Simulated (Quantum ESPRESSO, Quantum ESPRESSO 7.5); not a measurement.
## 1T-PbI2, 1 layer, stepped through biaxial strain

What law, if any, do the results for 1T-PbI2, 1 layer follow against biaxial strain?

Main program and level: Quantum ESPRESSO 7.5; plane-wave DFT, PBE, GBRV ultrasoft pseudopotentials.

Report form: the programs' logs are mostly left out.

**1. Set-up**

The cell holds 3 atoms: 2 I and 1 Pb. Cell: a = 4.660 Å, b = 4.660 Å, c = 16.789 Å, α = 90.0°, β = 90.0°, γ = 120.0°. It derives from PbI2. Vacuum lies along c.

Set-up: Cell and atoms are first relaxed; each strained cell is then held and the atoms relax in it. A periodic run with 15 Å of vacuum in the starting cell gives the vacuum levels, and bands follow along a path.

Members -2, -1, 0, 1 and 2 took the same steps and show in the table alone.

**2. Variable-cell relaxation of the reference**

What the set-up leaves free in this member is relaxed.

ref.relax.in

```
&control
  prefix = 'ref.relax'
  outdir = './out'
  pseudo_dir = './pseudo'
  nstep = 80
  forc_conv_thr = 0.0004
  calculation = 'vc-relax'
  etot_conv_thr = 1e-06
/
&system
  ibrav = 0
  nat = 3
  ntyp = 2
  ecutwfc = 50
  ecutrho = 250
  occupations = 'smearing'
  smearing = 'fd'
  degauss = 0.004
/
&electrons
  conv_thr = 1e-09
  mixing_beta = 0.4
  electron_maxstep = 120
  mixing_mode = 'plain'
/
&ions
/
&cell
  cell_dofree = '2Dxy'
  press_conv_thr = 0.3
/
ATOMIC_SPECIES
  I   126.9045  i_pbe_v1.uspp.F.UPF
  Pb  207.2000  pb_pbe_v1.uspp.F.UPF
CELL_PARAMETERS angstrom
  4.66000000000000 0.00000000000000 0.00000000000000
  -2.33000000000000 4.03567838163548 0.00000000000000
  0.00000000000000 0.00000000000000 16.78885438199983
ATOMIC_POSITIONS crystal
  I   0.666666666700 0.333333333300 0.446724941997
  Pb  0.000000000000 0.000000000000 0.500000000000
  I   0.333333333300 0.666666666700 0.553275058003
K_POINTS automatic
  6 6 1 0 0 0
```

Launch:

```sh
OMP_NUM_THREADS=1 mpirun -n 4 pw.x -nk 2 -in ref.relax.in > ref.relax.out
```

It took 4 min on 4 MPI ranks of AMD EPYC 7R13 (Zen 3), shared host; peak memory 0.81 GiB.

Step by step:

```
step  energy less that of the first step (eV)  largest force (eV/Å)  volume (Å³)
   1                                   0.0000                4.2213       315.74
   2                                  -1.2588                3.2603       326.95
   3                                  -2.2254                2.4095       338.51
   4                                  -3.1109                1.4281       354.94
   5                                  -3.5794                0.5687       373.83
   6                                  -3.6421                0.2749       381.38
   7                                  -3.6512                0.1716       383.55
   8                                  -3.6570                0.1225       383.69
   9                                  -3.6654                0.0806       382.73
  10                                  -3.6805                0.0281       380.04
  11                                  -3.7053                0.0386       374.43
  12                                  -3.7427                0.1248       363.81
  13                                  -3.7849                0.2097       347.67
  14                                  -3.8231                0.2508       324.15
  15                                  -3.8406                0.1452       317.02
  16                                  -3.8472                0.0078       315.72
  17                                  -3.8473                0.0005       316.49
  18                                  -3.8473                0.0000       316.47
  19                                  -3.8473                0.0001       316.47
```

```
cell as run  before  after  change
      a (Å)   4.660  4.665  +0.1 %
      b (Å)   4.660  4.665  +0.1 %
```

The atoms that moved most (Å, along periodic axes as changes of fractional coordinates times the final cell, across vacuum about the mean position):

```
atom     dx     dy      dz  length
  I3  0.000  0.000   0.968   0.968
  I1  0.000  0.000  -0.968   0.968
```

The relaxed structure:

```
CELL_PARAMETERS angstrom
4.66545 0.00000 0.00000
-2.33273 4.04040 0.00000
0.00000 0.00000 16.78885
ATOMIC_POSITIONS crystal
I 0.66667 0.33333 0.38909
Pb 0.00000 0.00000 0.50000
I 0.33333 0.66667 0.61091
```

 The last row is no step: it is a fresh SCF in the final cell with a new plane-wave basis, -0 meV from the row before.

This step gave:

```
free energy  : -4021.9436 eV
Fermi energy : -1.175 eV
```

**3. Relaxation with pw.x, -4 %**

m0.relax.in

```
&control
  prefix = 'm0.relax'
  outdir = './out'
  pseudo_dir = './pseudo'
  nstep = 40
  forc_conv_thr = 0.0003
  calculation = 'relax'
  tstress = .true.
/
&system
  ibrav = 0
  nat = 3
  ntyp = 2
  ecutwfc = 50
  ecutrho = 250
  occupations = 'smearing'
  smearing = 'fd'
  degauss = 0.002
/
&electrons
  conv_thr = 1e-09
  mixing_beta = 0.4
  electron_maxstep = 120
  mixing_mode = 'plain'
/
&ions
/
ATOMIC_SPECIES
  I   126.9045  i_pbe_v1.uspp.F.UPF
  Pb  207.2000  pb_pbe_v1.uspp.F.UPF
CELL_PARAMETERS angstrom
  4.47883274784000 0.00000000000000 0.00000000000000
  -2.23941637344000 3.87878293824000 0.00000000000000
  0.00000000000000 0.00000000000000 16.78885438200000
ATOMIC_POSITIONS crystal
  I   0.666666666700 0.333333333300 0.389090456800
  Pb  0.000000000000 0.000000000000 0.500000000000
  I   0.333333333300 0.666666666700 0.610909543200
K_POINTS automatic
  6 6 1 0 0 0
```

Launch:

```sh
OMP_NUM_THREADS=1 mpirun -n 4 pw.x -nk 2 -in m0.relax.in > m0.relax.out
```

The job ended after 91 s (4 MPI ranks; peak memory 0.76 GiB; 6.1 min of CPU time).

Step by step:

```
step  energy less that of the first step (eV)  largest force (eV/Å)
   1                                   0.0000                0.3965
   2                                  -0.0062                0.3634
   3                                  -0.0124                0.3272
   4                                  -0.0205                0.2731
   5                                  -0.0299                0.1928
   6                                  -0.0380                0.0773
   7                                  -0.0397                0.0026
   8                                  -0.0397                0.0000
```

The atoms that moved most (Å):

```
atom     dx     dy      dz  length
  I1  0.000  0.000  -0.102   0.102
  I3  0.000  0.000   0.102   0.102
```

Final coordinates:

```
CELL_PARAMETERS angstrom
4.47883 0.00000 0.00000
-2.23942 3.87878 0.00000
0.00000 0.00000 16.78885
ATOMIC_POSITIONS crystal
I 0.66667 0.33333 0.38301
Pb 0.00000 0.00000 0.50000
I 0.33333 0.66667 0.61699
```

The relaxation lowers the energy by 13 meV an atom.

Numbers from this step:

| Quantity | Value |
| --- | --- |
| free energy | -4021.9057 eV |
| Fermi energy | -0.3356 eV |

**4. Self-consistent run, -4 %**

The self-consistent run of this member.

m0.scf.in

```
&control
  prefix = 'm0.scf'
  outdir = './out'
  pseudo_dir = './pseudo'
  calculation = 'scf'
  tprnfor = .true.
/
&system
  ibrav = 0
  nat = 3
  ntyp = 2
  ecutwfc = 40
  ecutrho = 200
  occupations = 'smearing'
  smearing = 'fd'
  degauss = 0.002
  nbnd = 18
/
&electrons
  conv_thr = 1e-09
  mixing_beta = 0.4
  electron_maxstep = 120
  mixing_mode = 'plain'
/
ATOMIC_SPECIES
  I   126.9045  i_pbe_v1.uspp.F.UPF
  Pb  207.2000  pb_pbe_v1.uspp.F.UPF
CELL_PARAMETERS angstrom
  4.47883274784000 0.00000000000000 0.00000000000000
  -2.23941637344000 3.87878293824000 0.00000000000000
  0.00000000000000 0.00000000000000 16.78885438200000
ATOMIC_POSITIONS crystal
  I   0.666666666700 0.333333333300 0.383012237000
  Pb  0.000000000000 0.000000000000 0.500000000000
  I   0.333333333300 0.666666666700 0.616987763000
K_POINTS automatic
  6 6 1 0 0 0
```

Launch:

```sh
OMP_NUM_THREADS=1 mpirun -n 4 pw.x -nk 2 -in m0.scf.in > m0.scf.out
```

Run time: 11 s. Hardware: 4 MPI ranks; peak memory 0.59 GiB; 43 s of CPU time.

This step gave:

| Item | Value |
| --- | --- |
| free energy | -4021.9008 eV |
| Fermi energy | -0.3338 eV |
| valence top, on the run's zero | -1.992 eV |
| conduction bottom, on the run's zero | 0.7010 eV |
| gap by band count | 2.693 eV |

**5. Electrostatic potential, -4 %**

plot_num = 11 writes the bare and Hartree potential, from which vacuum levels or, in a crystal, the mean potential are read.

m0.pot.in

```
&inputpp
  prefix = 'm0.scf'
  outdir = './out'
  filplot = 'm0.pot.dat'
  plot_num = 11
/
```

Launch:

```sh
OMP_NUM_THREADS=1 mpirun -n 4 pp.x -in m0.pot.in > m0.pot.out
```

Run time: 1.7 s. Hardware: 4 MPI ranks; peak memory 0.11 GiB; 5.9 s of CPU time.

Read from the output:

| Quantity | Value |
| --- | --- |
| slope of the potential below | -1.76e-4 eV/Å |
| lower vacuum line continued to the bottom atoms, over the valence top | 6.287 eV |
| vacuum level at the lower face over the valence top of the mesh | 6.288 eV |

Electrostatic potential energy of an electron; zero at the highest filled level of the SCF mesh. The potential energy, planar mean by z:

z (Å), potential energy, planar mean (eV) and a bar from the least value:
```
        0       6.29 ##############################
        1       6.29 ##############################
        2       6.29 ##############################
        3       6.29 ##############################
        4       6.25 ##############################
        5       5.62 ############################
        6      -4.25 ####
        7      -3.35 #######
        8      -5.25 ##
        9      -2.83 ########
       10      -6.09 
       11      -0.77 #############
       12       5.93 #############################
       13       6.27 ##############################
       14       6.29 ##############################
       15       6.29 ##############################
       16       6.29 ##############################
```

**6. Band structure, -4 %**

Bands along a path place the edges.

m0.bands.in is the input of step 4 with these lines changed:

```diff
@@ -1,7 +1,6 @@
 &control
-  prefix = 'm0.scf'
+  prefix = 'm0.bands'
   outdir = './out'
   pseudo_dir = './pseudo'
-  calculation = 'scf'
-  tprnfor = .true.
+  calculation = 'bands'
 /
@@ -16,6 +15,6 @@
   degauss = 0.002
-  nbnd = 18
+  nbnd = 20
 /
 &electrons
-  conv_thr = 1e-09
+  conv_thr = 1e-07
   mixing_beta = 0.4
@@ -35,3 +34,7 @@
   I   0.333333333300 0.666666666700 0.616987763000
-K_POINTS automatic
-  6 6 1 0 0 0
+K_POINTS crystal_b
+4
+  0.0000000000 0.0000000000 0.0000000000 12
+  0.5000000000 0.0000000000 0.0000000000 12
+  0.3333333333 0.3333333333 0.0000000000 12
+  0.0000000000 0.0000000000 0.0000000000 1
```

Launch:

```sh
cp -r out/m0.scf.save out/m0.bands.save
cp out/m0.scf.xml out/m0.bands.xml
OMP_NUM_THREADS=1 mpirun -n 4 pw.x -nk 4 -in m0.bands.in > m0.bands.out
```

Elapsed: 26 s, on 4 MPI ranks; peak memory 0.41 GiB; 1.7 min of CPU time.

This step gave:

- valence top, on the run's zero: -1.974 eV
- conduction bottom, on the run's zero: 0.7012 eV
- gap by band count: 2.675 eV

Band numbers count within the set of bands kept for display. Electronic bands along the path, in eV, zero at the highest filled level of the SCF mesh; v1 is the highest filled band, c1 the lowest empty one:

```
  point     v4     v3     v2     v1    c1    c2    c3    c4
      Γ  -0.68  -0.46  -0.46  -0.34  2.69  3.57  3.57  5.45
halfway  -1.19  -1.06  -0.53  -0.15  3.14  3.88  3.98  6.07
      M  -1.55  -1.06  -0.67  -0.65  3.20  3.96  3.98  5.57
halfway  -1.98  -1.01  -0.97  -0.34  3.55  3.76  4.18  6.17
      K  -2.27  -1.04  -1.04  -0.29  3.66  3.66  4.50  7.37
halfway  -1.36  -0.96  -0.80  -0.06  3.55  3.57  4.06  6.34
      Γ  -0.68  -0.46  -0.46  -0.34  2.69  3.57  3.57  5.45
```

Along this path the valence top lies between K and Γ and the conduction bottom at Γ.

**7. Relaxation with pw.x, -3 %**

m1.relax.in

```
&control
  prefix = 'm1.relax'
  outdir = './out'
  pseudo_dir = './pseudo'
  nstep = 40
  forc_conv_thr = 0.0003
  calculation = 'relax'
  tstress = .true.
/
&system
  ibrav = 0
  nat = 3
  ntyp = 2
  ecutwfc = 50
  ecutrho = 250
  occupations = 'smearing'
  smearing = 'fd'
  degauss = 0.002
/
&electrons
  conv_thr = 1e-09
  mixing_beta = 0.4
  electron_maxstep = 120
  mixing_mode = 'plain'
/
&ions
/
ATOMIC_SPECIES
  I   126.9045  i_pbe_v1.uspp.F.UPF
  Pb  207.2000  pb_pbe_v1.uspp.F.UPF
CELL_PARAMETERS angstrom
  4.52548725563000 0.00000000000000 0.00000000000000
  -2.26274362733000 3.91918692718000 0.00000000000000
  0.00000000000000 0.00000000000000 16.78885438200000
ATOMIC_POSITIONS crystal
  I   0.666666666700 0.333333333300 0.389090456800
  Pb  0.000000000000 0.000000000000 0.500000000000
  I   0.333333333300 0.666666666700 0.610909543200
K_POINTS automatic
  6 6 1 0 0 0
```

Launch:

```sh
OMP_NUM_THREADS=1 mpirun -n 4 pw.x -nk 2 -in m1.relax.in > m1.relax.out
```

Elapsed: 80 s, on 4 MPI ranks; peak memory 0.78 GiB; 5.3 min of CPU time.

Step by step:

```
step  energy less that of the first step (eV)  largest force (eV/Å)
   1                                   0.0000                0.2856
   2                                  -0.0032                0.2630
   3                                  -0.0065                0.2385
   4                                  -0.0107                0.2014
   5                                  -0.0158                0.1462
   6                                  -0.0204                0.0649
   7                                  -0.0216                0.0024
```

The atoms that moved most (Å):

```
atom     dx     dy      dz  length
  I3  0.000  0.000   0.076   0.076
  I1  0.000  0.000  -0.076   0.076
```

The relaxed structure:

```cif
data_structure
_symmetry_space_group_name_H-M 'P 1'
_symmetry_Int_Tables_number 1
_cell_length_a 4.5255
_cell_length_b 4.5255
_cell_length_c 16.7889
_cell_angle_alpha 90.000
_cell_angle_beta 90.000
_cell_angle_gamma 120.000
_cell_volume 297.77
loop_
_atom_site_label
_atom_site_type_symbol
_atom_site_fract_x
_atom_site_fract_y
_atom_site_fract_z
_atom_site_occupancy
I1 I 0.66667 0.33333 0.38457 1
Pb2 Pb 0.00000 0.00000 0.50000 1
I3 I 0.33333 0.66667 0.61543 1
```

The relaxation lowers the energy by 7 meV an atom.

Read from the output:

| Property | Result |
| --- | --- |
| free energy | -4021.9224 eV |
| Fermi energy | -0.4938 eV |

**8. Ground state, -3 %**

m1.scf.in

```
&control
  prefix = 'm1.scf'
  outdir = './out'
  pseudo_dir = './pseudo'
  calculation = 'scf'
  tprnfor = .true.
/
&system
  ibrav = 0
  nat = 3
  ntyp = 2
  ecutwfc = 40
  ecutrho = 200
  occupations = 'smearing'
  smearing = 'fd'
  degauss = 0.002
  nbnd = 18
/
&electrons
  conv_thr = 1e-09
  mixing_beta = 0.4
  electron_maxstep = 120
  mixing_mode = 'plain'
/
ATOMIC_SPECIES
  I   126.9045  i_pbe_v1.uspp.F.UPF
  Pb  207.2000  pb_pbe_v1.uspp.F.UPF
CELL_PARAMETERS angstrom
  4.52548725563000 0.00000000000000 0.00000000000000
  -2.26274362733000 3.91918692718000 0.00000000000000
  0.00000000000000 0.00000000000000 16.78885438200000
ATOMIC_POSITIONS crystal
  I   0.666666666700 0.333333333300 0.384572931600
  Pb  0.000000000000 0.000000000000 0.500000000000
  I   0.333333333300 0.666666666700 0.615427068400
K_POINTS automatic
  6 6 1 0 0 0
```

Launch:

```sh
OMP_NUM_THREADS=1 mpirun -n 4 pw.x -nk 2 -in m1.scf.in > m1.scf.out
```

It took 10 s on 4 MPI ranks; peak memory 0.54 GiB.

This step gave:

- free energy: -4021.9175 eV
- Fermi energy: -0.4929 eV
- valence top, on the run's zero: -2.126 eV
- conduction bottom, on the run's zero: 0.5226 eV
- gap by band count: 2.649 eV

**9. Relaxation with pw.x, 3 %**

m7.relax.in

```
&control
  prefix = 'm7.relax'
  outdir = './out'
  pseudo_dir = './pseudo'
  nstep = 40
  forc_conv_thr = 0.0003
  calculation = 'relax'
  tstress = .true.
/
&system
  ibrav = 0
  nat = 3
  ntyp = 2
  ecutwfc = 50
  ecutrho = 250
  occupations = 'smearing'
  smearing = 'fd'
  degauss = 0.002
/
&electrons
  conv_thr = 1e-09
  mixing_beta = 0.4
  electron_maxstep = 120
  mixing_mode = 'plain'
/
&ions
/
ATOMIC_SPECIES
  I   126.9045  i_pbe_v1.uspp.F.UPF
  Pb  207.2000  pb_pbe_v1.uspp.F.UPF
CELL_PARAMETERS angstrom
  4.80541430237000 0.00000000000000 0.00000000000000
  -2.40270715067000 4.16161086082000 0.00000000000000
  0.00000000000000 0.00000000000000 16.78885438200000
ATOMIC_POSITIONS crystal
  I   0.666666666700 0.333333333300 0.389090456800
  Pb  0.000000000000 0.000000000000 0.500000000000
  I   0.333333333300 0.666666666700 0.610909543200
K_POINTS automatic
  6 6 1 0 0 0
```

Launch:

```sh
OMP_NUM_THREADS=1 mpirun -n 4 pw.x -nk 2 -in m7.relax.in > m7.relax.out
```

Wall time 1.9 min (4 MPI ranks); peak memory 0.85 GiB; 7.6 min of CPU time.

The steps of the relaxation:

```
step  energy less that of the first step (eV)  largest force (eV/Å)
   1                                   0.0000                0.2241
   2                                  -0.0020                0.2118
   3                                  -0.0041                0.1983
   4                                  -0.0070                0.1778
   5                                  -0.0107                0.1465
   6                                  -0.0148                0.0980
   7                                  -0.0180                0.0235
   8                                  -0.0182                0.0003
```

The atoms that moved most (Å):

```
atom     dx     dy      dz  length
  I1  0.000  0.000   0.080   0.080
  I3  0.000  0.000  -0.080   0.080
```

Final coordinates:

```
CELL_PARAMETERS angstrom
4.80541 0.00000 0.00000
-2.40271 4.16161 0.00000
0.00000 0.00000 16.78885
ATOMIC_POSITIONS crystal
I 0.66667 0.33333 0.39383
Pb 0.00000 0.00000 0.50000
I 0.33333 0.66667 0.60617
```

The relaxation lowers the energy by 6 meV an atom.

Read from the output:

- free energy: -4021.9265 eV
- Fermi energy: -1.322 eV

(Continued in part 2 of 2.)

[Logs are printed without paths, hosts, clocks, repeated set-up lines and the standing remarks that a program may print on its own settings, such as how far it seeks lower states.]

[Hosts, paths, dates, database ids (printed as entryN), source tags and the programs' standing remarks are cut or masked in the printed files.]

[Maps of the electrostatic potential energy from the unnamed code leave out the sawtooth potential of an applied field or a dipole correction, so their vacuum need not be flat; planar profiles and work functions include it.]
